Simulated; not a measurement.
Records of electronic-structure calculations.

### Honeycomb GeSe bilayer (like faces together) in a perpendicular field

The cell holds 4 atoms: 2 Se and 2 Ge. Cell: a = 3.715 Å, b = 3.715 Å, c = 23.406 Å, α = 90.0°, β = 90.0°, γ = 120.0°. Regions: layer 1: honeycomb GeSe, 2 atoms (1 Se and 1 Ge); layer 2: honeycomb GeSe, 2 atoms (1 Se and 1 Ge). Vacuum lies along c.

| Item | Value |
| --- | --- |
| method | plane-wave DFT, PBE-D3(BJ), built-in PAW (and 4 further levels or steps) |
| program | unnamed code |
| settings of one run | cutoff 420 eV, 18×18×1 k-mesh, smearing width 0.05 eV, 2 layers, stack honeycomb GeSe bilayer (like faces together), PAW set soft 2 |
| cost | 13 runs, 7.9 min in all on 4 threads of Arm Neoverse V1, shared host (the runs of this entry) |
| notes | The program’s warnings: xc potential rough in thin density. Semilocal functionals give gaps that are too small, and excitons are not included. The field series itself is without spin-orbit coupling. |
| gap without field | 0.686 eV |
| ionisation energy, upper face | 4.99 eV |
| electron affinity, upper face | 4.30 eV |
| step between the vacuum levels | 0.178 eV |
| equivalent conductor thickness, atoms held | 7.51 Å |
| equivalent conductor thickness, atoms relaxed | 7.54 Å |
| largest split over 2k that stays linear in k at 0.3 V/Å | 0.729 eV Å |

The induced dipole equals that of a perfect conductor 7.51 Å thick, while the outer atoms lie 5.41 Å apart; an out-of-plane ε follows only once a thickness t is chosen, by 1 − 1/ε = 7.51 Å / t. The two faces differ: the vacuum level above lies 0.18 eV higher than the one below.

[Hosts, paths, dates, database ids (printed as entryN), source tags and the programs' standing remarks are cut or masked in the printed files.]

[Maps of the electrostatic potential energy from the program leave out the sawtooth potential of an applied field or a dipole correction, so their vacuum need not be flat; planar profiles and work functions include it.]
